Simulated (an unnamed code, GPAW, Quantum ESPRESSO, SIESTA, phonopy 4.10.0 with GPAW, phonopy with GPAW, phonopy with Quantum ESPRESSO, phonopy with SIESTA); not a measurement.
# CsNbTe3 (Pm-3m): zone-centre modes from displaced atoms, part 2 of 3

Wanted: relaxed cell and Γ modes of CsNbTe3 (Pm-3m), from more than one program.

Quantum ESPRESSO 7.5; DFT PBEsol, scalar-relativistic, plane waves, PseudoDojo norm-conserving pseudopotentials (first level; the others are named where they enter).

So far, highest optical zone-centre mode (no LO-TO term) (cm⁻¹): step 5 (from forces to phonons, Quantum ESPRESSO PBEsol (own cell)) 179.

The structure was built from a prototype and need not be the compound's stable phase.

## 7. Displaced cells, GPAW LDA (own cell)

Level of this step: DFT LDA, scalar-relativistic, plane waves, GPAW PAW setups (GPAW).

Contents of forces.py:

```python
import os
import numpy as np
from ase.io import read, write
from gpaw import GPAW, PW, FermiDirac
from glob import glob
from ase.parallel import parprint, world

def calculator(label):
    return GPAW(mode=PW(500), xc='LDA', kpts={'size': (8, 8, 8), 'gamma': True}, occupations=FermiDirac(0.1),
                convergence={'forces': 1e-4, 'density': 1e-7}, maxiter=200, txt=label + '.txt')

forces = []
for name in sorted(glob('POSCAR-*')):
    atoms = read(name, format='vasp')
    atoms.calc = calculator(name.replace('POSCAR', 'disp'))
    forces.append(atoms.get_forces())
    parprint(name, 'energy', round(atoms.get_potential_energy(), 6), 'eV  largest force', round(float(abs(forces[-1]).max()), 5), 'eV/A', flush=True)
if world.rank == 0:
    np.save('forces.npy', np.array(forces))
```

Contents of POSCAR:

```
Cs Nb Te
 1.0000000000000000
     5.4249752000000004    0.0000000000000000    0.0000000000000000
     0.0000000000000000    5.4249752000000004    0.0000000000000000
     0.0000000000000000    0.0000000000000000    5.4249752000000004
 Cs  Nb  Te 
   1   1   3
Direct
  0.0000000000000000  0.0000000000000000  0.0000000000000000
  0.5000000000000000  0.5000000000000000  0.5000000000000000
  0.5000000000000000  0.5000000000000000  0.0000000000000000
  0.5000000000000000  0.0000000000000000  0.5000000000000000
  0.0000000000000000  0.5000000000000000  0.5000000000000000
```

Contents of displace.py:

```python
import phonopy
from phonopy.interface.calculator import read_crystal_structure, write_supercells_with_displacements

cell, info = read_crystal_structure('POSCAR', interface_mode='vasp')
ph = phonopy.Phonopy(cell, supercell_matrix=[1, 1, 1], primitive_matrix='P')
ph.generate_displacements(distance=0.02)
write_supercells_with_displacements('vasp', ph.supercell, ph.supercells_with_displacements)
ph.save('phonopy_disp.yaml')
print(len(ph.supercells_with_displacements), 'displaced supercells of', len(ph.supercell), 'atoms')
```

Run with:

```sh
> python displace.py
> mpirun -n 4 gpaw python forces.py
```

What it wrote:

```text
POSCAR-001 energy -26.422805 eV  largest force 0.03131 eV/A
POSCAR-002 energy -26.422099 eV  largest force 0.13243 eV/A
POSCAR-003 energy -26.421864 eV  largest force 0.15224 eV/A
```

Worked out from the results:

```yaml
net_force_left_over_by_displaced_cell: 0, 1.00e-5, 0 eV/Å
```

The largest force components lie between 0.031 and 0.15 eV/Å.

## 8. From forces to phonons, GPAW LDA (own cell)

Contents of phonons.py:

```python
import numpy as np
import phonopy

ph = phonopy.load('phonopy_disp.yaml', produce_fc=False, is_nac=False)
f = np.load('forces.npy')
ph.forces = f - f.mean(axis=1, keepdims=True)
ph.produce_force_constants()
ph.symmetrize_force_constants()
ph.run_qpoints([[0, 0, 0]])
print('THz', np.round(ph.qpoints.frequencies[0], 3))
ph.set_irreps([0, 0, 0], degeneracy_tolerance=0.05)
ph.show_irreps()
```

Run with:

```sh
> python phonons.py
```

What it wrote:

```text
THz [-0.     0.     0.     1.395  1.395  1.395  1.654  1.654  1.654  2.177
  2.177  2.177  5.775  5.775  5.775]

-------------------------------
  Irreducible representations
-------------------------------
q-point: [0. 0. 0.]
Point group: m-3m
Point group at q-point: m-3m

Original rotation matrices:

     1         2         3         4         5         6
 --------  --------  --------  --------  --------  --------
  1  0  0  -1  0  0   0 -1  0   0  1  0  -1  0  0   1  0  0
  0  1  0   0 -1  0   1  0  0  -1  0  0   0 -1  0   0  1  0
  0  0  1   0  0 -1   0  0  1   0  0 -1   0  0  1   0  0 -1

     7         8         9        10        11        12
 --------  --------  --------  --------  --------  --------
  0  1  0   0 -1  0   1  0  0  -1  0  0   0 -1  0   0  1  0
 -1  0  0   1  0  0   0 -1  0   0  1  0  -1  0  0   1  0  0
  0  0  1   0  0 -1   0  0 -1   0  0  1   0  0 -1   0  0  1

    13        14        15        16        17        18
 --------  --------  --------  --------  --------  --------
 -1  0  0   1  0  0   0  1  0   0 -1  0   0  0  1   0  0 -1
  0  1  0   0 -1  0   1  0  0  -1  0  0   1  0  0  -1  0  0
  0  0 -1   0  0  1   0  0 -1   0  0  1   0  1  0   0 -1  0

    19        20        21        22        23        24
 --------  --------  --------  --------  --------  --------
  0  0  1   0  0 -1   0  0  1   0  0 -1   0  0  1   0  0 -1
  0 -1  0   0  1  0  -1  0  0   1  0  0   0  1  0   0 -1  0
  1  0  0  -1  0  0   0 -1  0   0  1  0  -1  0  0   1  0  0

    25        26        27        28        29        30
 --------  --------  --------  --------  --------  --------
  0  0 -1   0  0  1   0  0 -1   0  0  1   0  0 -1   0  0  1
  1  0  0  -1  0  0   0 -1  0   0  1  0  -1  0  0   1  0  0
  0 -1  0   0  1  0  -1  0  0   1  0  0   0  1  0   0 -1  0

    31        32        33        34        35        36
 --------  --------  --------  --------  --------  --------
  0  0 -1   0  0  1   0  1  0   0 -1  0   1  0  0  -1  0  0
[...]
37        38        39        40        41        42
 --------  --------  --------  --------  --------  --------
[...]
43        44        45        46        47        48
 --------  --------  --------  --------  --------  --------
[...]
Transformation matrix:

 1.000  0.000  0.000
 0.000  1.000  0.000
 0.000  0.000  1.000

Rotation matrices after transformation matrix:

     E         i        C4        S4       C4^2       sgh
 --------  --------  --------  --------  --------  --------
[...]
C4        S4       C4^2       sgh       C2        sgd
 --------  --------  --------  --------  --------  --------
[...]
C4^2       sgh       C2        sgd       C3        S6
 --------  --------  --------  --------  --------  --------
[...]
C2        sgd       C3        S6        C4        S4
 --------  --------  --------  --------  --------  --------
[...]
C3        S6        C2        sgd       C3        S6
 --------  --------  --------  --------  --------  --------
[...]
C4        S4        C3        S6        C4        S4
 --------  --------  --------  --------  --------  --------
[...]
0  1  0   0 -1  0   0  0  1   0  0 -1   0  0  1   0  0 -1
  1  0  0  -1  0  0   1  0  0  -1  0  0   0 -1  0   0  1  0

    C3        S6        C2        sgd       C3        S6
 --------  --------  --------  --------  --------  --------
  0 -1  0   0  1  0  -1  0  0   1  0  0   0 -1  0   0  1  0
  0  0  1   0  0 -1   0  0  1   0  0 -1   0  0 -1   0  0  1
 -1  0  0   1  0  0   0  1  0   0 -1  0   1  0  0  -1  0  0

    C2        sgd       C3        S6        C4        S4
 --------  --------  --------  --------  --------  --------
 -1  0  0   1  0  0   0  1  0   0 -1  0   1  0  0  -1  0  0
  0  0 -1   0  0  1   0  0 -1   0  0  1   0  0 -1   0  0  1
  0 -1  0   0  1  0  -1  0  0   1  0  0   0  1  0   0 -1  0

Character table:

  1 (  -0.000): T1u
    ( 3,   0.0) ( 3, 180.0) ( 1,   0.0) ( 1, 180.0) ( 1, 180.0) ( 1,   0.0)
    ( 1,   0.0) ( 1, 180.0) ( 1, 180.0) ( 1,   0.0) ( 1, 180.0) ( 1,   0.0)
    ( 1, 180.0) ( 1,   0.0) ( 1, 180.0) ( 1,   0.0) ( 0,   0.0) ( 0,   0.0)
    ( 1, 180.0) ( 1,   0.0) ( 0,   0.0) ( 0,   0.0) ( 1,   0.0) ( 1, 180.0)
    ( 0,   0.0) ( 0,   0.0) ( 1, 180.0) ( 1,   0.0) ( 0,   0.0) ( 0,   0.0)
    ( 1,   0.0) ( 1, 180.0) ( 0,   0.0) ( 0,   0.0) ( 1,   0.0) ( 1, 180.0)
    ( 0,   0.0) ( 0,   0.0) ( 1, 180.0) ( 1,   0.0) ( 0,   0.0) ( 0,   0.0)
    ( 1, 180.0) ( 1,   0.0) ( 0,   0.0) ( 0,   0.0) ( 1,   0.0) ( 1, 180.0)

  4 (   1.395): T1u
    ( 3,   0.0) ( 3, 180.0) ( 1,   0.0) ( 1, 180.0) ( 1, 180.0) ( 1,   0.0)
    ( 1,   0.0) ( 1, 180.0) ( 1, 180.0) ( 1,   0.0) ( 1, 180.0) ( 1,   0.0)
    ( 1, 180.0) ( 1,   0.0) ( 1, 180.0) ( 1,   0.0) ( 0,   0.0) ( 0,   0.0)
    ( 1, 180.0) ( 1,   0.0) ( 0,   0.0) ( 0,   0.0) ( 1,   0.0) ( 1, 180.0)
    ( 0,   0.0) ( 0,   0.0) ( 1, 180.0) ( 1,   0.0) ( 0,   0.0) ( 0,   0.0)
    ( 1,   0.0) ( 1, 180.0) ( 0,   0.0) ( 0,   0.0) ( 1,   0.0) ( 1, 180.0)
    ( 0,   0.0) ( 0,   0.0) ( 1, 180.0) ( 1,   0.0) ( 0,   0.0) ( 0,   0.0)
    ( 1, 180.0) ( 1,   0.0) ( 0,   0.0) ( 0,   0.0) ( 1,   0.0) ( 1, 180.0)

  7 (   1.654): T2u
[...]
10 (   2.177): T1u
[...]
13 (   5.775): T1u
    ( 3,   0.0) ( 3, 180.0) ( 1,   0.0) ( 1, 180.0) ( 1, 180.0) ( 1,   0.0)
    ( 1,   0.0) ( 1, 180.0) ( 1, 180.0) ( 1,   0.0) ( 1, 180.0) ( 1,   0.0)
    ( 1, 180.0) ( 1,   0.0) ( 1, 180.0) ( 1,   0.0) ( 0,   0.0) ( 0,   0.0)
    ( 1, 180.0) ( 1,   0.0) ( 0,   0.0) ( 0,   0.0) ( 1,   0.0) ( 1, 180.0)
    ( 0,   0.0) ( 0,   0.0) ( 1, 180.0) ( 1,   0.0) ( 0,   0.0) ( 0,   0.0)
    ( 1,   0.0) ( 1, 180.0) ( 0,   0.0) ( 0,   0.0) ( 1,   0.0) ( 1, 180.0)
    ( 0,   0.0) ( 0,   0.0) ( 1, 180.0) ( 1,   0.0) ( 0,   0.0) ( 0,   0.0)
    ( 1, 180.0) ( 1,   0.0) ( 0,   0.0) ( 0,   0.0) ( 1,   0.0) ( 1, 180.0)
```

Worked out from the results:

* highest optical zone-centre mode (no LO-TO term): 192.6 cm⁻¹
* lowest optical zone-centre mode: 46.53 cm⁻¹

No LO-TO term; unit eigenvectors of the mass-weighted matrix. Modes at Γ, with each element's share of the kinetic energy:

```
mode  frequency (cm⁻¹)  symmetry  Cs %  Nb %  Te %
   1               0.0       T1u    22    15    63
   2               0.0       T1u    22    15    63
   3               0.0       T1u    22    15    63
   4              46.5       T1u    30    43    27
   5              46.5       T1u    30    43    27
   6              46.5       T1u    30    43    27
   7              55.2       T2u     0     0   100
   8              55.2       T2u     0     0   100
   9              55.2       T2u     0     0   100
  10              72.6       T1u    49     7    45
  11              72.6       T1u    49     7    45
  12              72.6       T1u    49     7    45
  13             192.6       T1u     0    35    65
  14             192.6       T1u     0    35    65
  15             192.6       T1u     0    35    65
```

The highest optical mode goes from 179 cm⁻¹ in the first level to 193 cm⁻¹, in a cell 3.6 % smaller, which alone would push it that way.

## 9. The two compared: Quantum ESPRESSO PBEsol PseudoDojo 74 (own cell) and GPAW LDA 500 (own cell)

Both runs label their modes, so like is set beside like.

Numbers from this step:

```
root-mean-square difference : 8.84 cm⁻¹
largest difference          : 13.64 cm⁻¹
```

Optical modes, paired by symmetry label. Frequencies side by side, by row:

```
q (reciprocal lattice)  mode  Quantum ESPRESSO PBEsol PseudoDojo 74 (own cell) (cm⁻¹)  GPAW LDA 500 (own cell) (cm⁻¹)
                 0 0 0     4                                                    37.86                           46.53
                 0 0 0     5                                                    37.86                           46.53
                 0 0 0     6                                                    37.86                           46.53
                 0 0 0     7                                                    51.48                           55.18
                 0 0 0     8                                                    51.48                           55.18
                 0 0 0     9                                                    51.48                           55.18
                 0 0 0    10                                                    66.48                            72.6
                 0 0 0    11                                                    66.48                            72.6
                 0 0 0    12                                                    66.48                            72.6
                 0 0 0    13                                                      179                           192.6
                 0 0 0    14                                                      179                           192.6
                 0 0 0    15                                                      179                           192.6
```

The largest difference on the solved modes is 13.6 cm⁻¹, 7.6 % of the first level's highest frequency, on a mode that goes from 179 to 193 cm⁻¹.

## 10. Forces on displaced atoms, SIESTA PBEsol DZP

Strictly confined atomic orbitals (DZP) keep the basis small; forces then carry an error of the basis and a ripple from the real-space grid.

This step: DFT PBEsol, numerical atomic orbitals (DZP), PseudoDojo norm-conserving pseudopotentials converted to PSML (SIESTA 5.4.2).

Contents of forces.py:

```python
import os
import numpy as np
from ase.io import read, write
from ase.units import Rydberg
from ase.calculators.siesta import Siesta
from ase.calculators.siesta.parameters import Species
from glob import glob

def calculator(label):
    return Siesta(label='siesta', directory=label, command='mpirun -n 4 siesta < PREFIX.fdf > PREFIX.out', xc='PBEsol', basis_set='DZP',
                  energy_shift=0.01 * Rydberg, mesh_cutoff=800 * Rydberg, spin='non-polarized', pseudo_path=os.path.abspath('pseudo'), symlink_pseudos=True,
                  species=[Species(symbol=e, basis_set='DZP', pseudopotential=e + '.psml') for e in ['Cs', 'Nb', 'Te']],
                  fdf_arguments={'kgrid.MonkhorstPack': ['8 0 0 0.0', '0 8 0 0.0', '0 0 8 0.0'], 'SCF.DM.Tolerance': 1e-6, 'MaxSCFIterations': 200, 'SCF.MustConverge': True,
                                 'ElectronicTemperature': '0.1 eV', 'SCF.Mixer.Weight': 0.2, 'SCF.Mixer.History': 8, 'Diag.ParallelOverK': True,
                                 'Grid.CellSampling': ['0.5 0.5 0.0', '0.5 0.0 0.5', '0.0 0.5 0.5']})

forces = []
for name in sorted(glob('POSCAR-*')):
    atoms = read(name, format='vasp')
    atoms.calc = calculator(name.replace('POSCAR', 'disp'))
    forces.append(atoms.get_forces())
    print(name, 'energy', round(atoms.get_potential_energy(), 6), 'eV  largest force', round(float(abs(forces[-1]).max()), 5), 'eV/A', flush=True)
np.save('forces.npy', np.array(forces))
```

Contents of POSCAR:

```
Cs Nb Te
 1.0000000000000000
     5.4908945000000005    0.0000000000000000    0.0000000000000000
     0.0000000000000000    5.4908945000000005    0.0000000000000000
     0.0000000000000000    0.0000000000000000    5.4908945000000005
 Cs  Nb  Te 
   1   1   3
Direct
  0.0000000000000000  0.0000000000000000  0.0000000000000000
  0.5000000000000000  0.5000000000000000  0.5000000000000000
  0.5000000000000000  0.5000000000000000  0.0000000000000000
  0.5000000000000000  0.0000000000000000  0.5000000000000000
  0.0000000000000000  0.5000000000000000  0.5000000000000000
```

displace.py is that of step 7.

Run with:

```sh
> python displace.py
> python forces.py
```

What it wrote:

```text
POSCAR-001 energy -10872.096471 eV  largest force 0.03439 eV/A
POSCAR-002 energy -10872.095899 eV  largest force 0.13077 eV/A
POSCAR-003 energy -10872.095475 eV  largest force 0.15865 eV/A
```

Worked out from the results:

| Property | Result |
| --- | --- |
| net force left over, by displaced cell | 3.00e-5, 2.00e-5, 1.00e-5 eV/Å |

The largest force components lie between 0.034 and 0.16 eV/Å.

(Part 2 of 3 ends here.)

[Host names and launcher messages were left out of these logs when they were recorded.]

[Logs are printed without paths, hosts, clocks, repeated set-up lines and the standing remarks that a program may print on its own settings, such as how far it seeks lower states.]

[Hosts, paths, dates, database ids (printed as entryN), source tags and the programs' standing remarks are cut or masked in the printed files.]
